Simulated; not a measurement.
# Random alloy of the diamond Si-Ge line, x = 0.375 (64 atoms): cheaper and dearer calculations compared

One fixed geometry of random alloy of the diamond Si-Ge line, x = 0.375 (64 atoms) is solved on a ladder of settings. A setting counts as converged where the r.m.s. difference of forces stays under 1 % of the r.m.s. force.

Calculated with an electronic-structure code; Kohn-Sham DFT, PBE, PAW (set soft_2), plane waves.

Most raw output is cut from this account.

## (1) The starting structure

The cell holds 64 atoms: 24 Ge and 40 Si. Its edges and angles: a = 11.156 Å, b = 11.156 Å, c = 11.156 Å, α = 90.0°, β = 90.0°, γ = 90.0°. It derives from Si (diamond Si-Ge) and Ge, repeated 2×2×2. Diamond Si-Ge: 64 atoms, 24 of 64 Si sites given to Ge at random, cell and internal coordinates interpolated linearly between the end members (Vegard's rule); not relaxed, displaced by a Gaussian of 0.02 Å. Lattice constants are starting values near those of PBE.

What the set-up can't give: The host structure and its lattice constant were typed by rule, without a check against the phase diagram. Only the Γ point is sampled in the main run, in a cell whose shortest periodic width is 11 Å.

## (2) Plane-wave single point

This run is the reference for what follows, at a cutoff of 420 eV.

input.yaml

```yaml
crystal:
  lattice:
    - [11.15625, 0.0, 0.0]
    - [0.0, 11.15625, 0.0]
    - [0.0, 0.0, 11.15625]
  atoms:
    - { symbol: Ge, position: [0.00291, 0.9989, 0.99905] }
    - { symbol: Si, position: [0.12308, 0.12655, 0.12087] }
    - { symbol: Ge, position: [0.00313, 0.24864, 0.25057] }
    - { symbol: Ge, position: [0.12455, 0.37762, 0.37131] }
    - { symbol: Si, position: [0.24942, 0.99931, 0.25203] }
    - { symbol: Si, position: [0.37303, 0.12469, 0.37343] }
    - { symbol: Ge, position: [0.25008, 0.25104, 0.99803] }
    - { symbol: Si, position: [0.37705, 0.37662, 0.1259] }
[... 52 atom lines left out ...]
    - { symbol: Si, position: [0.74772, 0.50056, 0.7509] }
    - { symbol: Si, position: [0.87732, 0.6248, 0.87389] }
    - { symbol: Si, position: [0.75101, 0.75043, 0.5005] }
    - { symbol: Si, position: [0.87487, 0.87708, 0.62566] }
kpoints:
  mp_grid: { grid: [1, 1, 1] }
hamiltonian:
  xc: pbe
scf:
  occupations: { method: fixed }
output:
  forces: true
  stress: true
  populations: intrinsic
  dos:
    method: { smearing: { sigma: 0.08 } }
    de: 0.1
    projected: { site_lists: { Ge: [Ge], Si: [Si] } }
  eigenvalues: true
  write_density: true
  write_potential: true
  volumetric_format: npy
  elf: true
```

On the command line:

```sh
dft run input.yaml --threads 4 --pin off --max-ram 8192MiB --backend cpu --events-out ev --progress --plain --runs-dir out
```

The job ended after 19 s (4 threads of Arm Neoverse V2, shared host; peak memory 1.5 GiB; 72 s of CPU time).

Numbers from this run:

```yaml
free_energy: -128502.7310 eV
free_energy_per_atom: -2007.8552 eV/atom
scf_cycles: 8
pressure: 0.09266 GPa
r_m_s_force_component: 0.3808 eV/Å
longest_force: 1.67 eV/Å
fermi_energy: 6.902 eV
spacing_of_highest_filled_and_lowest_empty_level: 0.5321 eV
```

The r.m.s. force component of 0.38 eV/Å and the pressure of 0.093 GPa set the scale for the differences below.

## (3) K-mesh 2×2×2

A denser mesh tests the sampling of the Brillouin zone.

input.yaml, the sections that differ from step 2:

```yaml
kpoints:
  mp_grid: { grid: [2, 2, 2] }
output:
  forces: true
  stress: true
  populations: true
  dos:
    method: { smearing: { sigma: 0.08 } }
    de: 0.1
    projected: { site_lists: { Ge: [Ge], Si: [Si] } }
  eigenvalues: true
# crystal, hamiltonian, scf: as in step 2
```

Wall time 2.8 min (4 threads); peak memory 5.9 GiB; 11 min of CPU time.

The program notes that it cut back its work space to fit the memory limit.

Forces differ from the reference by 10 meV/Å r.m.s., 2.7 % of their size, over a tolerance of 1 %; the energy by -111 meV/atom, the pressure by -0.44 GPa and the gap by +0.011 eV. It took 2.8 min and 8 cycles; the reference's time can't be set against it, since the two runs asked for unlike analyses. This is the tighter run, so the reference isn't converged in this setting (nor is this run shown to be).

## (4) Functional HSE06

HSE06 mixes in a quarter of exact exchange at short range, which counters self-interaction, at a higher cost.

This step: Kohn-Sham DFT, HSE06, PAW (set soft_2), plane waves.

Edit input.yaml of step 3 so:

```diff
@@ -8,5 +8,5 @@
 kpoints:
-  mp_grid: { grid: [2, 2, 2] }
+  mp_grid: { grid: [1, 1, 1] }
 hamiltonian:
-  xc: pbe
+  xc: hse06
 scf:
@@ -16,3 +16,3 @@
   stress: true
-  populations: true
+  populations: intrinsic
   dos:
```

Wall time 4.7 min (4 threads); peak memory 3.6 GiB.

The program notes that the exchange threshold is loose for the stress and the SCF threshold is loose for the stress.

Forces differ from the reference by 24 meV/Å r.m.s., 6.3 % of their size; the pressure by -1.9 GPa and the gap by +0.63 eV. It took 4.7 min and 22 cycles; the reference's time can't be set against it, since the two runs asked for unlike analyses.

Read from the output:

| Quantity | Value |
| --- | --- |
| free energy | -128543.8086 eV |
| free energy per atom | -2008.4970 eV/atom |
| SCF cycles | 22 |
| pressure | -1.857 GPa |
| r.m.s. force component | 0.3854 eV/Å |
| longest force | 1.69 eV/Å |
| Fermi energy | 6.537 eV |
| gap (highest filled to lowest empty level) | 1.16 eV |

Length of the force by element:

| element | coordination | atoms | mean length of the force (eV/Å) | spread | least | most |
| --- | --- | --- | --- | --- | --- | --- |
| Ge | all | 24 | 0.674 | 0.376 | 0.129 | 1.69 |
| Si | all | 40 | 0.553 | 0.223 | 0.0988 | 1.11 |

Intrinsic-atomic-orbital charges by element:

| element | coordination | atoms | mean charge (e) | spread | least | most |
| --- | --- | --- | --- | --- | --- | --- |
| Ge | all | 24 | -0.0481 | 0.0212 | -0.0804 | 0.0139 |
| Si | all | 40 | 0.0289 | 0.0194 | -0.0064 | 0.0786 |

Charge against the make-up of the first shell:

| Si neighbours of Ge | atoms | mean charge (e) |
| --- | --- | --- |
| 0 | 1 | 0.014 |
| 1 | 2 | -0.015 |
| 2 | 4 | -0.032 |
| 3 | 14 | -0.056 |
| 4 | 3 | -0.077 |

States in the cell by windows of 1 eV, zero at the Fermi level; the larger projections on atomic orbitals stand beside the total:

| from (eV) | to (eV) | total | Si p | Ge p | Si s | Ge s |
| --- | --- | --- | --- | --- | --- | --- |
| -18 | -14 | 0.0 | 0.0 | 0.0 | 0.0 | 0.0 |
| -14 | -13 | 2.0 | 0.0 | 0.0 | 1.0 | 1.0 |
| -13 | -12 | 12.0 | 1.8 | 1.2 | 4.2 | 4.6 |
| -12 | -11 | 23.9 | 4.1 | 2.5 | 8.7 | 8.4 |
| -11 | -10 | 8.1 | 1.2 | 0.8 | 5.0 | 1.0 |
| -10 | -9 | 13.0 | 3.1 | 1.8 | 3.1 | 5.0 |
| -9 | -8 | 23.0 | 5.3 | 3.4 | 11.1 | 3.1 |
| -8 | -7 | 8.0 | 3.3 | 2.2 | 1.7 | 0.6 |
| -7 | -6 | 24.0 | 7.9 | 4.8 | 7.5 | 3.6 |
| -6 | -5 | 0.0 | 0.0 | 0.0 | 0.0 | 0.0 |
| -5 | -4 | 52.6 | 28.4 | 17.2 | 4.3 | 2.2 |
| -4 | -3 | 19.4 | 12.0 | 6.7 | 0.4 | 0.1 |
| -3 | -2 | 23.1 | 14.6 | 8.3 | 0.0 | 0.0 |
| -2 | -1 | 40.9 | 24.9 | 15.5 | 0.0 | 0.0 |
| -1 | 0 | 5.6 | 3.2 | 2.2 | 0.0 | 0.0 |
| 0 | 1 | 0.5 | 0.3 | 0.2 | 0.0 | 0.0 |
| 1 | 2 | 31.9 | 11.4 | 5.8 | 7.1 | 4.6 |
| 2 | 3 | 20.8 | 8.4 | 3.8 | 3.8 | 2.5 |
| 3 | 4 | 24.3 | 8.7 | 5.2 | 3.2 | 1.5 |
| 4 | 5 | 22.1 | 9.8 | 5.3 | 0.1 | 0.1 |

The curve was stored every 0.10 eV, coarse against its broadening of 0.08 eV, so these counts are rough.

With fixed occupations the program's Fermi level is the highest filled level; weight inside the gap is the broadening of levels at its edges.

The stored curve holds about 256 of the 496 electrons; the rest, give or take the few that broadening carries across the Fermi level, lie in deeper levels below its range.

The levels nearest the highest filled one (over half full), pooled over k-points and spins:

| level less the highest filled one (eV) | occupation |
| --- | --- |
| -1.34 | 2 |
| -1.33 | 2 |
| -1.32 | 2 |
| -0.0766 | 2 |
| -0.0702 | 2 |
| 0 | 2 |
| 1.16 | 0 |
| 1.27 | 0 |
| 1.30 | 0 |
| 1.31 | 0 |
| 1.33 | 0 |
| 1.40 | 0 |

## (5) JTH PAW set (1080 eV)

The potentials are swapped, which tests an error that a higher cutoff doesn't remove. Both sets freeze the same number of core electrons. Besides, the cutoff goes from 420 to 1080 eV.

This step: Kohn-Sham DFT, PBE, PAW (jth set), plane waves.

input.yaml, the sections that differ from step 4:

```yaml
hamiltonian:
  xc: pbe
  pseudopotentials: { kind: paw, source: jth }
output:
  forces: true
  stress: true
  populations: true
  dos:
    method: { smearing: { sigma: 0.1 } }
    de: 0.1
    projected: { site_lists: { Ge: [Ge], Si: [Si] } }
  eigenvalues: true
# crystal, kpoints, scf: as in step 4
```

It took 72 s on 4 threads; peak memory 7.1 GiB; 4.7 min of CPU time.

Notices of the run: radial quadrature taken.

Keys that differ from the reference: hamiltonian.pseudopotentials.kind = "paw" and hamiltonian.pseudopotentials.source = "jth".

Forces differ from the reference by 5.1 meV/Å r.m.s., 1.3 % of their size; the gap by +0.0073 eV. It took 72 s and 10 cycles; the reference's time can't be set against it, since the two runs asked for unlike analyses.

## (6) Functional HSE06

This step: Kohn-Sham DFT, HSE06, PAW (set soft_2), plane waves.

Edit input.yaml of step 5 so:

```diff
@@ -10,4 +10,3 @@
 hamiltonian:
-  xc: pbe
-  pseudopotentials: { kind: paw, source: jth }
+  xc: hse06
 scf:
```

Run time: 4.6 min. Hardware: 4 threads; peak memory 3.6 GiB; 17 min of CPU time.

Forces differ from the reference by 24 meV/Å r.m.s., 6.3 % of their size; the pressure by -1.9 GPa and the gap by +0.63 eV. It took 4.6 min and 22 cycles; the reference's time can't be set against it, since the two runs asked for unlike analyses.

The run gave:

| Property | Result |
| --- | --- |
| free energy | -128543.8086 eV |
| free energy per atom | -2008.4970 eV/atom |
| SCF cycles | 22 |
| pressure | -1.857 GPa |
| r.m.s. force component | 0.3854 eV/Å |
| longest force | 1.69 eV/Å |
| Fermi energy | 6.537 eV |
| gap (highest filled to lowest empty level) | 1.16 eV |
| spilling of the projection | 0.004041 |

Length of the force by element:

| element | coordination | atoms | mean length of the force (eV/Å) | spread | least | most |
| --- | --- | --- | --- | --- | --- | --- |
| Ge | all | 24 | 0.674 | 0.376 | 0.129 | 1.69 |
| Si | all | 40 | 0.553 | 0.223 | 0.0988 | 1.11 |

Löwdin charges by element (they lack the spilled electrons, 0.031 e an atom on average):

| element | coordination | atoms | mean charge (e) | spread | least | most |
| --- | --- | --- | --- | --- | --- | --- |
| Ge | all | 24 | -0.0183 | 0.0193 | -0.0477 | 0.0385 |
| Si | all | 40 | 0.0611 | 0.0174 | 0.029 | 0.106 |

Charge against the make-up of the first shell:

| Ge neighbours of Ge | atoms | mean charge (e) |
| --- | --- | --- |
| 0 | 3 | -0.045 |
| 1 | 14 | -0.025 |
| 2 | 4 | -0.003 |
| 3 | 2 | 0.012 |
| 4 | 1 | 0.038 |

States in the cell by windows of 1 eV, zero at the Fermi level; the larger projections on atomic orbitals stand beside the total:

| from (eV) | to (eV) | total | Si p | Ge p | Si s | Ge s |
| --- | --- | --- | --- | --- | --- | --- |
| -14 | -13 | 2.0 | 0.0 | 0.0 | 1.0 | 1.0 |
| -13 | -12 | 11.9 | 1.8 | 1.2 | 4.2 | 4.6 |
| -12 | -11 | 23.8 | 4.1 | 2.5 | 8.7 | 8.4 |
| -11 | -10 | 8.2 | 1.3 | 0.8 | 5.1 | 1.1 |
| -10 | -9 | 13.1 | 3.1 | 1.8 | 3.2 | 5.0 |
| -9 | -8 | 23.0 | 5.3 | 3.4 | 11.1 | 3.1 |
| -8 | -7 | 7.9 | 3.3 | 2.1 | 1.7 | 0.6 |
| -7 | -6 | 24.0 | 7.9 | 4.8 | 7.5 | 3.6 |
| -6 | -5 | 0.0 | 0.0 | 0.0 | 0.0 | 0.0 |
| -5 | -4 | 51.5 | 27.7 | 16.8 | 4.3 | 2.2 |
| -4 | -3 | 20.5 | 12.7 | 7.1 | 0.5 | 0.1 |
| -3 | -2 | 22.6 | 14.2 | 8.1 | 0.0 | 0.0 |
| -2 | -1 | 41.5 | 25.3 | 15.7 | 0.0 | 0.0 |
| -1 | 0 | 5.3 | 3.1 | 2.1 | 0.0 | 0.0 |
| 0 | 1 | 0.8 | 0.4 | 0.3 | 0.0 | 0.0 |
| 1 | 2 | 31.9 | 11.4 | 5.8 | 7.1 | 4.5 |
| 2 | 3 | 20.6 | 8.3 | 3.8 | 3.8 | 2.4 |
| 3 | 4 | 24.8 | 8.9 | 5.3 | 3.2 | 1.5 |
| 4 | 5 | 22.1 | 9.8 | 5.2 | 0.1 | 0.1 |

With fixed occupations the program's Fermi level is the highest filled level; weight inside the gap is the broadening of levels at its edges.

The stored curve holds about 256 of the 496 electrons; the rest, give or take the few that broadening carries across the Fermi level, lie in deeper levels below its range.

The levels nearest the highest filled one (over half full), pooled over k-points and spins:

| level less the highest filled one (eV) | occupation |
| --- | --- |
| -1.34 | 2 |
| -1.33 | 2 |
| -1.32 | 2 |
| -0.0766 | 2 |
| -0.0702 | 2 |
| 0 | 2 |
| 1.16 | 0 |
| 1.27 | 0 |
| 1.30 | 0 |
| 1.31 | 0 |
| 1.33 | 0 |
| 1.40 | 0 |

## (7) Cutoff 350 eV

The basis is cut, and this run measures the price in accuracy. It goes from 420 to 350 eV.

This step: Kohn-Sham DFT, PBE, PAW (set soft_2), plane waves.

input.yaml, the sections that differ from step 6:

```yaml
hamiltonian:
  xc: pbe
output:
  forces: true
  stress: true
  populations: intrinsic
  dos:
    method: { smearing: { sigma: 0.08 } }
    de: 0.1
    projected: { site_lists: { Ge: [Ge], Si: [Si] } }
  eigenvalues: true
basis:
  ecutwfc: "350 eV"
# crystal, kpoints, scf: as in step 6
```

Run time: 14 s. Hardware: 4 threads; peak memory 1.2 GiB; 51 s of CPU time.

The program notes that the cutoff lies under the one recommended for these potentials.

Forces differ from the reference by 0.52 meV/Å r.m.s., 0.14 % of their size, well within a tolerance of 1 %; the energy by +6.3 meV/atom.

## (8) Cutoff 600 eV

The basis is enlarged, to see how much basis error the reference still holds. It goes from 420 to 600 eV.

input.yaml, the sections that differ from step 7:

```yaml
output:
  forces: true
  stress: true
  populations: true
  dos:
    method: { smearing: { sigma: 0.15 } }
    de: 0.1
    projected: { site_lists: { Ge: [Ge], Si: [Si] } }
  eigenvalues: true
basis:
  ecutwfc: "600 eV"
# crystal, kpoints, hamiltonian, scf: as in step 7
```

Wall time 26 s (4 threads); peak memory 2.4 GiB; 100 s of CPU time.

Forces differ from the reference by 0.061 meV/Å r.m.s., 0.016 % of their size, well within a tolerance of 1 %; the energy by -0.55 meV/atom.

## (9) Other settings

Changed here: crystal.symmetry.detect = false, hamiltonian.pseudopotentials.kind = "paw" and hamiltonian.pseudopotentials.source = "jth".

This step: Kohn-Sham DFT, PBE, PAW (jth set), plane waves.

Edit input.yaml of step 8 so:

```diff
@@ -7,2 +7,3 @@
     [... the 64 atom lines of step 2 ...]
+  symmetry: { detect: false }
 kpoints:
@@ -11,2 +12,3 @@
   xc: pbe
+  pseudopotentials: { kind: paw, source: jth }
 scf:
@@ -18,3 +20,3 @@
   dos:
-    method: { smearing: { sigma: 0.15 } }
+    method: { smearing: { sigma: 0.1 } }
     de: 0.1
@@ -22,3 +24 @@
   eigenvalues: true
-basis:
-  ecutwfc: "600 eV"
```

The job ended after 69 s (4 threads; peak memory 7.1 GiB; 4.5 min of CPU time).

Forces differ from the reference by 5.1 meV/Å r.m.s., 1.3 % of their size; the gap by +0.0073 eV. It took 69 s and 10 cycles; the reference's time can't be set against it, since the two runs asked for unlike analyses.

## (10) The ladder side by side

Differences are against the plane-wave reference (Kohn-Sham DFT, PBE, PAW (set soft_2), plane waves), whose r.m.s. force component is 0.381 eV/Å. Energies are set beside the reference only for runs with its functional, potentials and electron count. The program adds a Pulay correction for the finite basis to its stress, so pressure follows the cutoff otherwise than in a code without one. Times are for 4 threads of Arm Neoverse V2, shared host. The reference's time includes ELF and grids, which some other runs skip.

| run | Δ force, r.m.s. (meV/Å) | share of r.m.s. force (%) | Δ energy (meV/atom) | Δ pressure (GPa) | Δ gap (eV) | cycles | time | host memory (GiB) |
| --- | --- | --- | --- | --- | --- | --- | --- | --- |
| reference | - | - | - | - | - | 8 | 19 s | 1.5 |
| k-mesh 2×2×2 | 10.3 | 2.69 | -111 | -0.441 | 0.0115 | 8 | 2.8 min | 5.9 |
| functional HSE06 | 24.0 | 6.30 | - | -1.95 | 0.628 | 22 | 4.7 min | 3.6 |
| JTH PAW set (1080 eV) | 5.11 | 1.34 | - | -0.0109 | 0.0073 | 10 | 72 s | 7.1 |
| functional HSE06 | 24.0 | 6.30 | - | -1.95 | 0.628 | 22 | 4.6 min | 3.6 |
| cutoff 350 eV | 0.524 | 0.138 | 6.26 | -0.0061 | -7.0e-4 | 8 | 14 s | 1.2 |
| cutoff 600 eV | 0.061 | 0.016 | -0.554 | -2.0e-4 | 0 | 8 | 26 s | 2.4 |
| crystal.symmetry.detect = false, hamiltonian.pseudopotentials.kind = "paw" and hamiltonian.pseudopotentials.source = "jth" | 5.11 | 1.34 | - | -0.0109 | 0.0073 | 10 | 69 s | 7.1 |

(Continued in part 2 of 2.)

[Logs are printed without paths, hosts, clocks, repeated set-up lines and the standing remarks that a program may print on its own settings, such as how far it seeks lower states.]

[Hosts, paths, dates, database ids (printed as entryN), source tags and the programs' standing remarks are cut or masked in the printed files.]
